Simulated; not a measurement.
# InP/GaAs: short-period superlattices, part 3 of 3

Aim: gap, minibands and decay constants of InP/GaAs superlattices of several periods. The crystals are InP zinc blende(111) and GaAs zinc blende(111), on a common net of side 4.14 Å (-1.8 % and +1.8 % against typed lattice constants near PBE's). Layer spacings come from each crystal relaxed along the normal on that net, and the joins take the mean spacing. The stacks are then relaxed. The first steps treat the bulk crystals alone. r2SCAN has lattice constants of its own, so the true strain differs.

r2SCAN DFT, plane waves, PAW files (the session's first sound run).

So far, gap on path (eV): step 3 (the bulk crystal and its band edges, strain -0.0176, crystal InP zinc …) 1.07; step 5 (the bulk crystal and its band edges, strain 0.0182, crystal GaAs zinc …) 0.389; step 7 (band edges of the superlattice, atomic layers of each crystal 6×6, k-mesh 8×8×2) 0.688; step 10 (band edges of the superlattice, atomic layers of each crystal 6×2, k-mesh 8×8×2) 0.807.

## (12) Relaxation, stack InP 2 / GaAs 2, atomic layers of each crystal 2×2

This step: r2SCAN DFT, plane waves, PAW files.

System of this step: InP (2) / GaAs (2). The cell holds 4 atoms: 1 P, 1 In, 1 As and 1 Ga. Its edges and angles: a = 4.140 Å, b = 4.140 Å, c = 7.069 Å, α = 73.0°, β = 107.0°, γ = 120.0°. Regions: 0: InP, 2 atoms (1 P and 1 In); 1: GaAs, 2 atoms (1 As and 1 Ga). The structure's axis is c.

input.yaml reads:

```yaml
crystal:
  lattice:
    - [4.14, 0.0, 0.0]
    - [-2.07, 3.5853451717, 0.0]
    - [-2.07, 1.1951150572, 6.6527167981]
  atoms:
    - { symbol: P, position: [0.0, 0.0, 0.0] }
    - { symbol: In, position: [0.3770603293, 0.6229396707, 0.1311809879] }
    - { symbol: As, position: [0.5025923189, 0.4974076811, 0.5077769566] }
    - { symbol: Ga, position: [0.8744680105, 0.1255319895, 0.6234040314] }
kpoints:
  mp_grid: { grid: [8, 8, 4] }
scf:
  occupations: { method: fixed }
  max_iter: 120
hamiltonian:
  xc: r2scan
output:
  eigenvalues: false
  forces: true
relax:
  f_tol: 0.02
  max_steps: 40
```

The run is started by

```console
> dft run input.yaml --threads 4 --pin off --max-ram 8192MiB --backend cpu --events-out ev --progress --plain --runs-dir out
```

It took 53 s on 4 threads of Arm Neoverse V1, shared host; peak memory 0.73 GiB; 3.5 min of CPU time.

Step by step:

```
step  energy less that of the first step (eV)  largest force component (eV/Å)
   1                                   0.0000                          1.1820
   2                                  -0.1352                          0.4029
   3                                  -0.1465                          0.0996
   4                                  -0.1470                          0.0207
   5                                  -0.1470                          0.0058
```

The atoms that moved most (Å):

```
atom     dx     dy      dz  length
 Ga4  0.000  0.000   0.074   0.074
  P1  0.000  0.000  -0.072   0.072
 In2  0.000  0.000  -0.070   0.070
 As3  0.000  0.000   0.068   0.068
```

The relaxed structure:

```xyz
4
Lattice="4.1400 0.0000 0.0000 -2.0700 3.5853 0.0000 -2.0700 1.1951 6.6527" Properties=species:S:1:pos:R:3 pbc="T T T"
P    -0.0001    0.0000   -0.0724
In   -0.0001    2.3903    0.8026
As    0.0001    2.3901    3.4464
Ga    2.0701    1.1951    4.2215
```

The largest force component on a free atom ends at 0.0058 eV/Å.

## (13) Band edges of the superlattice, atomic layers of each crystal 2×2, k-mesh 8×8×4

input.yaml reads:

```yaml
crystal:
  lattice:
    - [4.14, 0.0, 0.0]
    - [-2.07, 3.5853451717, 0.0]
    - [-2.07, 1.1951150572, 6.6527167981]
  atoms:
    - { symbol: P, position: [-0.0036383624, 0.0036383624, -0.0108826609] }
    - { symbol: In, position: [0.3735279588, 0.6264720412, 0.1206454342] }
    - { symbol: As, position: [0.5060391884, 0.4939608116, 0.5180480156] }
    - { symbol: Ga, position: [0.8781918738, 0.1218081262, 0.6345511871] }
kpoints:
  mp_grid: { grid: [8, 8, 4] }
  band_path: { path: [VBM, CBM], npoints: 24 }
scf:
  occupations: { method: fixed }
  max_iter: 120
hamiltonian:
  xc: r2scan
output:
  eigenvalues: true
  write_potential: true
  write_density: true
  volumetric_format: npy
```

Wall time 35 s (4 threads); peak memory 0.71 GiB; 2.3 min of CPU time.

The searched edges give 0.660 eV, as on the mesh.

Between step 7 and this run (4 atoms and atomic layers of each crystal 2×2) the value for the gap on path moves from 0.688 eV to 0.660 eV.

## (14) Minibands and complex bands along the stacking, atomic layers of each crystal 2×2, k-mesh 8×8×4

This step: r2SCAN DFT, plane waves, PAW files; complex bands by layer matching along the plane's normal.

input.yaml: that of step 13 with these lines changed.

```diff
@@ -12,3 +12,2 @@
   mp_grid: { grid: [8, 8, 4] }
-  band_path: { path: [VBM, CBM], npoints: 24 }
 scf:
@@ -20,4 +19,6 @@
   eigenvalues: true
-  write_potential: true
-  write_density: true
-  volumetric_format: npy
+  transmission:
+    leads: [[0, 0]]
+    kpoints: [[0.0, 0.0], [0.0104, -0.0208]]
+    e_range: [-1.5, 2.16]
+    de: 0.05
```

It took 24 s on 4 threads; peak memory 0.84 GiB.

At the listed wavevectors the last open channel is at +0.00 eV and the next at +0.70 eV on the grid. At +0.35 eV, the grid energy nearest the filling level (the middle of the gap on the SCF mesh), the slowest state at the listed wavevectors decays with κ = 0.0499 Å⁻¹, its amplitude falling by e over 20 Å.

## (15) A check of the settings

This step: r2SCAN DFT, plane waves, PAW files; complex bands by layer matching along the plane's normal; changed: basis.ecutwfc = "300 eV", scf.algorithm = "direct_min", magnetization = {"spin_polarized": true}.

This run repeats an earlier one, its twin (the minibands run), with four settings changed (starting moments or atoms, scf.algorithm, basis.ecutwfc, magnetization.spin_polarized; files written aside). It is meant to test how the run responds to these settings.

input.yaml, the sections that differ from step 14:

```yaml
crystal:
  lattice:
    - [4.14, 0.0, 0.0]
    - [-2.07, 3.5853451717, 0.0]
    - [-2.07, 1.1951150572, 6.6527167981]
  atoms:
    - { symbol: P, position: [-0.0036383624, 0.0036383624, -0.0108826609], spin: 0.2 }
    - { symbol: In, position: [0.3735279588, 0.6264720412, 0.1206454342], spin: 0.2 }
    - { symbol: As, position: [0.5060391884, 0.4939608116, 0.5180480156], spin: 0.2 }
    - { symbol: Ga, position: [0.8781918738, 0.1218081262, 0.6345511871], spin: 0.2 }
scf:
  occupations: { method: fixed }
  max_iter: 120
  algorithm: direct_min
basis:
  ecutwfc: "300 eV"
magnetization:
  spin_polarized: true
# kpoints, hamiltonian, output: as in step 14
```

It took 0.14 s on 4 threads; peak memory 0.11 GiB.

The input was rejected at the start.

The program's message: “Error: inconsistent input (scf.occupations.method, magnetization): a σ = 0 step fill (method: fixed, or a smearing width below the step floor) with no hard lock on the total moment puts the same N_el/ …”

## (16) What came out

| Property | Result |
| --- | --- |
| gap, 6+6 layers | 0.688 eV |
| gap, 6+2 layers | 0.807 eV |
| gap, 2+2 layers | 0.660 eV |
| least decay at +0.35 eV, listed points, 6+6 layers | 0.048 Å⁻¹ |
| least decay at +0.40 eV, listed points, 6+2 layers | 0.0592 Å⁻¹ |
| least decay at +0.35 eV, listed points, 2+2 layers | 0.0499 Å⁻¹ |

What this shows: The gap is smallest for 2+2 layers and largest for 6+2, a spread of 0.15 eV (0.660 to 0.807 eV). Only the first crystal's layer differs between these two. Thickening the second crystal alone, from 2 to 6 planes, takes the gap from 0.807 to 0.688 eV. r2SCAN still narrows gaps, if less than LDA and GGA do.

[Logs are printed without paths, hosts, clocks, repeated set-up lines and the standing remarks that a program may print on its own settings, such as how far it seeks lower states.]

[Hosts, paths, dates, database ids (printed as entryN), source tags and the programs' standing remarks are cut or masked in the printed files.]
